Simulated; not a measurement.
# The 3-layer 1T-SnS2 (AA) under a gate, part 2 of 3

Wanted: Fermi level and gate voltage of the 3-layer 1T-SnS2 (AA) as it is charged.

Plane-wave DFT, PBE-D3(BJ), built-in PAW.

So far. Step 2 (Relaxing the slab): The lattice constant a goes from 3.700 to 3.668 Å.

### 3. Gated layer, added electrons 0, start network

The slab is cut off from its images along the normal. A charged sheet stands for each gate, the layer takes the opposite charge, and a barrier ahead of the sheet keeps electrons from leaking to it. The uncharged case sets the zero; a dense mesh is needed because few carriers fill a small part of the zone.

The cell differs from the one that the last finished run ended in (c 53.846 → 55.994 Å).

Contents of input.yaml:

```yaml
crystal:
  lattice:
    - [3.6678845806, 0.0, 0.0]
    - [-1.8339422903, 3.1764812249, 0.0]
    - [0.0, 0.0, 55.9940385474]
  atoms:
    - { symbol: S, position: [0.6666666667, 0.3333333333, 0.3696822115] }
    - { symbol: Sn, position: [0.0, 0.0, 0.3961572636] }
    - { symbol: S, position: [0.3333333333, 0.6666666667, 0.4225891768] }
    - { symbol: S, position: [0.6666666667, 0.3333333333, 0.4735828298] }
    - { symbol: Sn, position: [0.0, 0.0, 0.5] }
    - { symbol: S, position: [0.3333333333, 0.6666666667, 0.5264171702] }
    - { symbol: S, position: [0.6666666667, 0.3333333333, 0.5774108232] }
    - { symbol: Sn, position: [0.0, 0.0, 0.6038427364] }
    - { symbol: S, position: [0.3333333333, 0.6666666667, 0.6303177885] }
  periodic: [true, true, false]
  symmetry: { detect: true }
kpoints:
  mp_grid: { grid: [48, 48, 1] }
  band_path:
    path: [[0, 0, 0], [0.5, 0, 0], [0.33333333, 0.33333333, 0], [0, 0, 0]]
    npoints: 16
hamiltonian:
  xc: pbe
  dispersion: d3bj
scf:
  occupations: { method: fermi_dirac, width: 0.02585 }
  convergence: { dr2_threshold: 1.0e-10 }
output:
  forces: true
  eigenvalues: true
  dos: { projected: true, e_range: [-3, 3], de: 0.01 }
  write_potential: true
  write_density: true
  volumetric_format: npy
  elf: true
external_charges:
  - { charge: 0, barrier: 10, axis: 3, height: 38.794, sigma: 0.25 }
```

The run is started by

```sh
> dft run input.yaml --threads 4 --pin off --max-ram 16384MiB --backend cpu --events-out ev --progress --plain --runs-dir out
```

Numbers of over 12 decimals in the logs are rounded to 6 here.

What it wrote:

```text
[...]
Crystal: 9 atoms, lattice volume = 652.385 Å³
Basis set: ecut = 420 eV, 12715 PW (Γ), exchange–correlation on 50×50×750 points (8 copies of the dense FFT grid, shifted against one another)
Bands: 48, of which v1, the nominal top of the filled ones, is band 39 counted from 1 (38 counted from 0)
Symmetry: 6 space group operations
k-points: 217 of 2304 (time reversal used)
[...]
SCF iter   1: F=—  HF=-23490.950375 eV  |F-HF|=—  |Δ(HF+E_count)|=         —  Δρ=7.91e-4  dr2=1.09e-2  ethr=1.77e-3  ⟨swp⟩=16.5  Hψ=82962  notcnv=0  defer=89
[...]
SCF iter  13: F=-23490.952206 eV  HF=-23490.952206 eV  |F-HF|=1.52e-9  |Δ(HF+E_count)|=   5.17e-9  Δρ=9.29e-8  dr2=6.28e-11  ethr=1.00e-12  ⟨swp⟩=25.6  Hψ=112551  notcnv=0
SCF 1 converged in 13 iterations: F = -23490.952206 eV  dr2 = 6.28e-11
[...]
NSCF: frozen V_eff on 49 k-points
WARN: The output density's exchange-correlation potential varies sharply where the density is thin. Do not read a vacuum level from v_tot or v_xc, or from such a field of the output density. On a cell that repeats whose density bears no net charge and no dipole along the vacuum's axis use v_es (v_loc + v_h of the components); under efield.dipole_correction with no amplitude use v_es + v_field, which holds any externa [...]
SCF converged after 13 iterations
Free energy (F): -23490.952206 eV
[...]
Internal energy: -23490.952206 eV  (E = F + TS)
E sigma→0 (E₀):  -23490.952206 eV
Fermi energy:    -5.914532 eV
[...]
--- Forces (eV/Å), atoms and charges each counted from 1 ---
  atom   1  S      0.00000000    -0.00000000     0.00099999
  atom   2  Sn     0.00000000     0.00000000     0.00014987
  atom   3  S      0.00000000     0.00000000    -0.00101987
  atom   4  S      0.00000000    -0.00000000     0.00154479
  atom   5  Sn     0.00000000    -0.00000000    -0.00000259
  atom   6  S      0.00000000     0.00000000    -0.00156364
  atom   7  S      0.00000000    -0.00000000     0.00112786
  atom   8  Sn     0.00000000    -0.00000000    -0.00118864
  atom   9  S      0.00000000     0.00000000    -0.00448139
  external charge   1     0.00000000     0.00000000     0.00443218
  max |Σ_I F_I| component, the external charges' with the atoms': 1.44e-6 eV/Å
--- Band table (eV; the first three rows and the last of 217) ---
  k-point 0: bands = [... 35 lower, -6.8778, -6.8672, -6.8385, -6.8385, -4.6306, -4.1799, -3.7360, -2.9676, ... 5 higher]
  k-point 1: bands = [... 35 lower, -6.8701, -6.8619, -6.8484, -6.8303, -4.5980, -4.1604, -3.7293, -2.9387, ... 5 higher]
  k-point 2: bands = [... 35 lower, -6.9129, -6.8514, -6.8225, -6.8100, -4.5073, -4.1063, -3.7126, -2.8556, ... 5 higher]
  k-point 216: bands = [... 35 lower, -7.4298, -7.4297, -7.0369, -7.0368, -4.5335, -4.1384, -3.7490, -1.1115, ... 5 higher]
```

It took 10 min on 4 threads of Arm Neoverse N1, shared host; peak memory 4.3 GiB; 42 min of CPU time.

In the SCF lines HF is the Harris–Foulkes energy and dr2 the Hartree energy of the density residual, in eV; the loop may stop once dr2 is under the threshold and the program's other checks hold. Hψ counts applications of the Hamiltonian.

This step gave:

- gap on the k-mesh: 1.460 eV
- gap along the path: 1.460 eV
- smallest direct gap along the path: 1.713 eV
- gap, the smaller of path and mesh: 1.460 eV
- potential beyond the upper barrier and gate, less the barrier, from the Fermi level: 5.905 eV

Running mean over a fixed 2.5 Å (it still follows the layers) of the planar mean; beyond a gate it holds the 10 eV model barrier. Table of electron's electrostatic potential energy less the Fermi level by z:

```
z (Å)  electron's electrostatic potential energy less the Fermi level (eV)
    4                                                                 5.92
    6                                                                 5.92
    8                                                                 5.92
   10                                                                 5.92
   12                                                                 5.92
   14                                                                 5.92
   16                                                                 5.92
   18                                                                 5.87
   20                                                                0.450
   22                                                                -4.24
   24                                                                -1.22
   26                                                               -0.554
   28                                                                -4.28
   30                                                               -0.531
   32                                                                -1.24
   34                                                                -4.23
   36                                                                0.473
   38                                                                 7.74
   40                                                                 15.4
   42                                                                 15.9
   44                                                                 15.9
   46                                                                 15.9
   48                                                                 15.9
   50                                                                 15.9
   52                                                                 15.9
```

The density of states has structure finer than the step of the table below, so its rows give means over 0.2 eV, whole bins alone (the curve runs from -3 to 2.71 eV). Peaks (eV: height): -2.58: 13.1, -1.62: 13.7, -1.42: 17.3, -1.32: 13.4, -1.21: 18.2, -1.05: 24.0, -1.02: 20.8.

Table of density of states by energy, zero at the Fermi level of the run, which the smearing sets inside the gap; means over each step:

```
energy (eV)  density of states (states/eV a cell)
       -2.8                                  5.88
       -2.6                                  6.20
       -2.4                                  4.40
       -2.2                                  4.81
       -2.0                                  5.54
       -1.8                                  7.90
       -1.6                                  8.85
       -1.4                                  12.0
       -1.2                                  12.5
       -1.0                                  14.9
       -0.8                                  4.42
       -0.6                                     0
       -0.4                                     0
       -0.2                                     0
        0.0                                     0
        0.2                                     0
        0.4                                     0
        0.6                                     0
        0.8                                  1.28
        1.0                                  2.30
        1.2                                  2.79
        1.4                                  4.67
        1.6                                  4.38
        1.8                                  5.67
        2.0                                  5.79
        2.2                                  3.04
        2.4                                     0
```

Projected DOS per atom over height of the atomic layer and energy from the Fermi level. Layers: S Sn S S Sn S S Sn S from below.

Values in states/eV, 22 rows by 9 columns, each cell a mean:
```
0.00 0.00 0.00 0.00 0.00 0.00 0.00 0.00 0.00
0.08 0.12 0.09 0.16 0.23 0.16 0.09 0.12 0.08
0.52 0.71 0.52 0.49 0.66 0.49 0.52 0.71 0.52
0.58 0.75 0.57 0.42 0.57 0.42 0.57 0.75 0.58
0.45 0.57 0.43 0.52 0.67 0.52 0.43 0.57 0.45
0.29 0.39 0.29 0.33 0.43 0.33 0.29 0.39 0.29
0.21 0.28 0.21 0.22 0.28 0.22 0.21 0.28 0.21
0.09 0.12 0.09 0.07 0.10 0.07 0.09 0.12 0.09
0.00 0.00 0.00 0.00 0.00 0.00 0.00 0.00 0.00
0.00 0.00 0.00 0.00 0.00 0.00 0.00 0.00 0.00
0.00 0.00 0.00 0.00 0.00 0.00 0.00 0.00 0.00
0.00 0.00 0.00 0.00 0.00 0.00 0.00 0.00 0.00
0.00 0.00 0.00 0.00 0.00 0.00 0.00 0.00 0.00
0.57 0.02 0.68 0.95 0.01 0.95 0.68 0.02 0.57
2.41 0.07 2.53 2.74 0.06 2.74 2.53 0.07 2.40
2.20 0.11 2.22 1.34 0.16 1.34 2.22 0.11 2.20
1.59 0.15 1.48 1.31 0.18 1.31 1.48 0.15 1.59
1.32 0.17 0.91 1.15 0.16 1.15 0.91 0.17 1.32
0.80 0.17 0.64 0.89 0.16 0.89 0.64 0.17 0.80
0.63 0.20 0.57 0.69 0.20 0.69 0.57 0.20 0.63
0.81 0.33 0.71 0.86 0.36 0.86 0.71 0.33 0.81
0.99 0.48 1.00 0.80 0.42 0.80 1.00 0.48 0.99
```
Columns: height of the atomic layer (Å) from 20.7 to 35.3 (not evenly spaced); rows upwards: energy from the Fermi level (eV) from -2.98 to 2.67.

The electronic bands at the labelled points (eV, zero at the Fermi level of the run, which the smearing sets inside the gap):

```csv
point,band 36,band 37,band 38,band 39,band 40,band 41,band 42,band 43
Γ,-0.96,-0.95,-0.92,-0.92,1.28,1.73,2.18,2.95
halfway,-1.07,-0.94,-0.90,-0.85,1.48,1.73,1.94,3.96
M,-1.35,-1.30,-1.13,-1.01,0.72,0.73,0.92,3.79
halfway,-1.55,-1.43,-1.21,-1.07,1.38,1.48,1.58,4.60
K,-1.52,-1.52,-1.12,-1.12,1.38,1.78,2.17,4.80
halfway,-1.59,-1.34,-0.97,-0.82,1.98,2.01,2.01,4.63
Γ,-0.96,-0.95,-0.92,-0.92,1.28,1.73,2.18,2.95
```

Valence density in the ca plane at fractional y = 0.000, with atoms of Sn within 0.2 Å of it. It is the smooth field of the valence electrons, not physical close to the nuclei.

Ten steps, logarithmic in the rise over the least value, from '0' (0 e/Å³) to '9' (14 e/Å³), each cell a mean:
```
00000000000000000000125898521000000012589852
00000000000000000001123565321000000112356532
00000000000000000011122332221100001112233222
00000000000000000012222111222210001222211122
00000000000000000012222111222210011222211122
00000000000000000012222111222210001222211122
00000000000000000011222222222110001122222222
00000000000000000001123444221100000112344422
00000000000000000000124787421000000012478742
00000000000000000000126998521000000012599852
```
Columns run along c (16.0 Å, from fractional 0.24 to 0.53 of the cell), rows up along a (3.7 Å). Atoms in or near the plane, at fractional coordinates: Sn at (0.40, 0.00), Sn at (0.50, 0.00).

Electrostatic potential energy in the ca plane at fractional y = 0.000, with atoms of Sn within 0.2 Å of it. With pseudopotentials it is smooth inside the atoms' cores, unlike the true potential.

Ten even steps from '0' (-23 eV) to '9' (0 eV), each cell a mean:
```
99999999999999999998730897047899999873089704
99999999999999999998850130168999999875013016
99999999999999999998875213578899999887521357
99999999999999999987777767777889998777776777
99999999999999999987677888776789998767788877
99999999999999999987777777777789998777777777
99999999999999999998776545677899999877654567
99999999999999999998862000368899999886300036
99999999999999999998740584057899999874058405
99999999999999999998721999137899999872199813
```
Columns run along c (16.0 Å, from fractional 0.24 to 0.53 of the cell; values clipped at the 3rd and 97th percentile), rows up along a (3.7 Å). Atoms in or near the plane, at fractional coordinates: Sn at (0.40, 0.00), Sn at (0.50, 0.00).

ELF in the ca plane at fractional y = 0.000, with atoms of Sn within 0.2 Å of it. It is the smooth field of the valence electrons, not physical close to the nuclei.

Ten even steps from '0' (0.00) to '9' (0.76), each cell a mean:
```
00000000000000000000232000321000000023200032
00000000000000000012333222333210001233322233
00000000000000001356664333466631014666433346
00000000000000014689985323689862027998532368
00000000000000125899986213699982038998621369
00000000000000025799986323689972038998632368
00000000000000013578875323578751026787532357
00000000000000000134443333344320002444333334
00000000000000000001233101332100000123310133
00000000000000000000232000221000000023200022
```
Columns run along c (16.0 Å, from fractional 0.24 to 0.53 of the cell), rows up along a (3.7 Å). Atoms in or near the plane, at fractional coordinates: Sn at (0.40, 0.00), Sn at (0.50, 0.00).

The gap, the smaller of path and mesh, is 1.460 eV.

### 4. Gated layer, added electrons 1×10¹³ per cm², start atoms

Changes to input.yaml since step 3:

```diff
@@ -17,7 +17,5 @@
   symmetry: { detect: true }
+total_charge: -0.011651
 kpoints:
   mp_grid: { grid: [48, 48, 1] }
-  band_path:
-    path: [[0, 0, 0], [0.5, 0, 0], [0.33333333, 0.33333333, 0], [0, 0, 0]]
-    npoints: 16
 hamiltonian:
@@ -31,3 +29,2 @@
   eigenvalues: true
-  dos: { projected: true, e_range: [-3, 3], de: 0.01 }
   write_potential: true
@@ -35,4 +32,4 @@
   volumetric_format: npy
-  elf: true
 external_charges:
   - { charge: 0, barrier: 10, axis: 3, height: 38.794, sigma: 0.25 }
+  - { charge: 0.011651, axis: 3, height: 40.294, sigma: 0.5 }
```

What it wrote:

```text
[...]
Crystal: 9 atoms, lattice volume = 652.385 Å³
Basis set: ecut = 420 eV, 12715 PW (Γ), exchange–correlation on 50×50×750 points (8 copies of the dense FFT grid, shifted against one another)
Bands: 49, of which v1, the nominal top of the filled ones, is band 39 counted from 1 (38 counted from 0)
Symmetry: 6 space group operations
k-points: 217 of 2304 (time reversal used)
[...]
SCF iter   1: F=—  HF=-23492.510719 eV  |F-HF|=—  |Δ(HF+E_count)|=         —  Δρ=2.36e-2  dr2=5.27e0  ethr=3.10e-3  ⟨swp⟩=15.8  Hψ=80410  notcnv=0  defer=12
[...]
SCF iter  16: F=-23491.009095 eV  HF=-23491.009095 eV  |F-HF|=3.27e-10  |Δ(HF+E_count)|=  3.82e-10  Δρ=2.27e-8  dr2=1.58e-11  ethr=1.00e-12  ⟨swp⟩=8.4  Hψ=63271  notcnv=0
SCF 1 converged in 16 iterations: F = -23491.009095 eV  dr2 = 1.58e-11
[...]
SCF converged after 16 iterations
Free energy (F): -23491.009095 eV
[...]
Internal energy: -23491.008215 eV  (E = F + TS)
E sigma→0 (E₀):  -23491.008655 eV
Entropy (-TS):   -0.000880 eV (-0.098 meV/atom)
Fermi energy:    -4.866931 eV
[...]
--- Forces (eV/Å), atoms and charges each counted from 1 ---
  atom   1  S      0.00000000    -0.00000000     0.00161244
  atom   2  Sn     0.00000000     0.00000000    -0.00301791
  atom   3  S      0.00000000     0.00000000     0.00139531
  atom   4  S      0.00000000    -0.00000000     0.00466860
  atom   5  Sn    -0.00000000     0.00000000    -0.01188309
  atom   6  S      0.00000000     0.00000000     0.00689930
  atom   7  S      0.00000000    -0.00000000     0.01458735
  atom   8  Sn    -0.00000000    -0.00000000    -0.04248451
  atom   9  S      0.00000000     0.00000000     0.02431069
  external charge   1     0.00000000     0.00000000     0.00496598
  external charge   2     0.00000000     0.00000000    -0.00105387
  max |Σ_I F_I| component, the external charges' with the atoms': 2.89e-7 eV/Å
--- Band table (eV; the first three rows and the last of 217) ---
  k-point 0: bands = [... 35 lower, -6.5141, -6.4939, -6.4482, -6.4482, -4.2609, -3.8146, -3.3579, -2.6074, ... 6 higher]
  k-point 1: bands = [... 35 lower, -6.5064, -6.4841, -6.4628, -6.4401, -4.2283, -3.7950, -3.3511, -2.5782, ... 6 higher]
  k-point 2: bands = [... 35 lower, -6.5250, -6.4876, -6.4474, -6.4201, -4.1375, -3.7408, -3.3341, -2.4945, ... 6 higher]
  k-point 216: bands = [... 35 lower, -7.0687, -7.0614, -6.6649, -6.6550, -4.1592, -3.7728, -3.3718, -0.7462, ... 6 higher]
```

The job ended after 11 min (4 threads; peak memory 4.3 GiB).

This step gave:

- energy at zero smearing: -23491.0087 eV
- potential beyond the upper barrier and gate, less the barrier, from the Fermi level: 4.451 eV

Against the uncharged case this takes +1.45 V.

### 5. Gated layer, added electrons 3×10¹³ per cm², start atoms

Changes to input.yaml since step 4:

```diff
@@ -17,3 +17,3 @@
   symmetry: { detect: true }
-total_charge: -0.011651
+total_charge: -0.034953
 kpoints:
@@ -34,2 +34,2 @@
   - { charge: 0, barrier: 10, axis: 3, height: 38.794, sigma: 0.25 }
-  - { charge: 0.011651, axis: 3, height: 40.294, sigma: 0.5 }
+  - { charge: 0.034953, axis: 3, height: 40.294, sigma: 0.5 }
```

What it wrote:

```text
[...]
Crystal: 9 atoms, lattice volume = 652.385 Å³
Basis set: ecut = 420 eV, 12715 PW (Γ), exchange–correlation on 50×50×750 points (8 copies of the dense FFT grid, shifted against one another)
Bands: 49, of which v1, the nominal top of the filled ones, is band 39 counted from 1 (38 counted from 0)
Symmetry: 6 space group operations
k-points: 217 of 2304 (time reversal used)
[...]
--- Band table (eV; the first three rows and the last of 217) ---
  k-point 0: bands = [... 35 lower, -5.7742, -5.7593, -5.6919, -5.6919, -3.5365, -3.0899, -2.6160, -1.9026, ... 6 higher]
  k-point 1: bands = [... 35 lower, -5.7666, -5.7477, -5.7079, -5.6839, -3.5040, -3.0701, -2.6090, -1.8733, ... 6 higher]
  k-point 2: bands = [... 35 lower, -5.7720, -5.7482, -5.7086, -5.6640, -3.4134, -3.0153, -2.5913, -1.7894, ... 6 higher]
  k-point 216: bands = [... 35 lower, -6.3511, -6.3315, -5.9276, -5.9095, -3.4264, -3.0470, -2.6301, -0.0267, ... 6 higher]
[key lines of the parts left out:]
SCF converged after 14 iterations
Free energy (F): -23491.097451 eV
Fermi energy:    -4.114762 eV
```

The job ended after 9.9 min (4 threads; peak memory 4.3 GiB; 40 min of CPU time).

Against the uncharged case this takes +2.97 V.

### 6. Gated layer, added electrons 6×10¹³ per cm², start atoms

Changes to input.yaml since step 5:

```diff
@@ -17,3 +17,3 @@
   symmetry: { detect: true }
-total_charge: -0.034953
+total_charge: -0.069906
 kpoints:
@@ -34,2 +34,2 @@
   - { charge: 0, barrier: 10, axis: 3, height: 38.794, sigma: 0.25 }
-  - { charge: 0.034953, axis: 3, height: 40.294, sigma: 0.5 }
+  - { charge: 0.069906, axis: 3, height: 40.294, sigma: 0.5 }
```

What it wrote:

```text
[...]
Crystal: 9 atoms, lattice volume = 652.385 Å³
Basis set: ecut = 420 eV, 12715 PW (Γ), exchange–correlation on 50×50×750 points (8 copies of the dense FFT grid, shifted against one another)
Bands: 49, of which v1, the nominal top of the filled ones, is band 39 counted from 1 (38 counted from 0)
Symmetry: 6 space group operations
k-points: 217 of 2304 (time reversal used)
[...]
--- Band table (eV; the first three rows and the last of 217) ---
  k-point 0: bands = [... 35 lower, -4.6763, -4.6757, -4.5858, -4.5858, -2.4736, -2.0175, -1.5235, -0.8483, ... 6 higher]
  k-point 1: bands = [... 35 lower, -4.6688, -4.6627, -4.6022, -4.5778, -2.4411, -1.9973, -1.5162, -0.8191, ... 6 higher]
  k-point 2: bands = [... 35 lower, -4.6707, -4.6505, -4.6181, -4.5580, -2.3510, -1.9413, -1.4975, -0.7355, ... 6 higher]
  k-point 216: bands = [... 35 lower, -5.2860, -5.2508, -4.8377, -4.8125, -2.3488, -1.9719, -1.5368, 1.0287, ... 6 higher]
[key lines of the parts left out:]
SCF converged after 16 iterations
Free energy (F): -23491.169486 eV
Fermi energy:    -3.016506 eV
```

Elapsed: 11 min, on 4 threads; peak memory 4.3 GiB; 42 min of CPU time.

Against the uncharged case this takes +5.17 V.

(Continued in part 3 of 3.)

[Logs are printed without paths, hosts, clocks, repeated set-up lines and the standing remarks that a program may print on its own settings, such as how far it seeks lower states.]

[Hosts, paths, dates, database ids (printed as entryN), source tags and the programs' standing remarks are cut or masked in the printed files.]

[Maps of the electrostatic potential energy from the program leave out the sawtooth potential of an applied field or a dipole correction, so their vacuum need not be flat; planar profiles and work functions include it.]

[The density of states shown here was stored with 400 of the rows of the run's finer table, so its peaks can read low, often by over a quarter, or be missed, and its means over a window can be off by a tenth or more.]
